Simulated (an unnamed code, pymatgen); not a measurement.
# From a powder pattern to the unit cell

A single-phase powder gives the lines below with Cu Kα (mean) X-rays, λ = 1.54184 Å. It contains Cd, S and H.

Simulated with pymatgen: kinematic powder X-ray diffraction, neutral independent atoms without anomalous dispersion, Lorentz-polarisation factor of an unpolarised beam without monochromator; isotropic B of 0.22 Å² (Cd), 0.26 Å² (S) and 0.41 Å² (H). In this Laue class inequivalent planes fall at the same angle; a line is named by one strong member, which may differ between radiations. Listed are lines of intensity 0.1 or more between 10° and 70°.

| 2θ (°) | d (Å) | I |
| --- | --- | --- |
| 15.677 | 5.6527 | 76.5 |
| 24.923 | 3.5727 | 30.5 |
| 29.579 | 3.0201 | 100.0 |
| 31.657 | 2.8264 | 2.7 |
| 40.705 | 2.2166 | 55.5 |
| 43.893 | 2.0627 | 34.4 |
| 46.887 | 1.9377 | 26.6 |
| 48.302 | 1.8842 | 1.7 |
| 51.133 | 1.7864 | 4.5 |
| 53.821 | 1.7033 | 16.6 |
| 55.104 | 1.6667 | 19.9 |
| 55.122 | 1.6662 | 3.5 |
| 61.399 | 1.5100 | 15.1 |
| 66.121 | 1.4132 | 2.5 |
| 67.304 | 1.3912 | 3.6 |
| 69.626 | 1.3504 | 3.3 |

**Task.** Index the lines, give the cell and say what the absences tell of the space group.

A cell with hexagonal axes accounts for every line: 1/d² = 4(h² + hk + k²)/(3a²) + l²/c². Least squares over the listed lines gives 4/(3a²) = 0.078344 and 1/c² = 0.031296 Å⁻².

| 2θ (°) | 1/d² obs | hkl | 1/d² calc |
| --- | --- | --- | --- |
| 15.677 | 0.03130 | 001 | 0.03130 |
| 24.923 | 0.07835 | 100 | 0.07834 |
| 29.579 | 0.10964 | 011 | 0.10964 |
| 31.657 | 0.12518 | 002 | 0.12518 |
| 40.705 | 0.20353 | 012 | 0.20353 |
| 43.893 | 0.23503 | 110 | 0.23503 |
| 46.887 | 0.26632 | 111 | 0.26633 |
| 48.302 | 0.28166 | 003 | 0.28166 |
| 51.133 | 0.31337 | 200 | 0.31338 |
| 53.821 | 0.34467 | 201 | 0.34467 |
| 55.104 | 0.36000 | 103 | 0.36001 |
| 55.122 | 0.36022 | 112 | 0.36021 |
| 61.399 | 0.43856 | 202 | 0.43856 |
| 66.121 | 0.50074 | 004 | 0.50073 |
| 67.304 | 0.51669 | 113 | 0.51669 |
| 69.626 | 0.54840 | 210 | 0.54841 |

Cell: a = 4.1254 Å, c = 5.6527 Å; volume 83.3 Å³.

In the true structure no condition holds for general hkl: the lattice is primitive. The space group sets no further condition on zones or rows. Absences alone leave P3, P-3, P312, P321, P3m1, P31m, P-31m, P-3m1, P6, P-6, P6/m, P622, P6mm, P-6m2, P-62m and P6/mmm; intensities must choose among them.

The lines alone don't give the cell's content. In the model, 1 formula unit of CdH2S2 fills the cell, 16.7 Å³ a site, density 3.56 g/cm³.

The structure behind the pattern is CdH2S2 in P-3m1 (no. 164):

| site | atom | x | y | z |
| --- | --- | --- | --- | --- |
| 1a | Cd | 0 | 0 | 0 |
| 2d | S | 1/3 | 2/3 | 0.2207 |
| 2d | H | 1/3 | 2/3 | 0.4617 |

A made-up structure: cell and coordinates come from a PBEsol relaxation of a made-up starting structure.

Measured cost of the runs behind these results (CdH2S2), all on 4 threads of Arm Neoverse N1, shared host:

| program | run | level | atoms | k-mesh | cutoff | wall time |
| --- | --- | --- | --- | --- | --- | --- |
| pymatgen | X-ray powder pattern | – | – | – | – | 2 s |
| unnamed code | cell relaxation | PBEsol | 5 | 8×8×5 | 420 eV | 14 s |

[A formula made up here can match a known compound.]
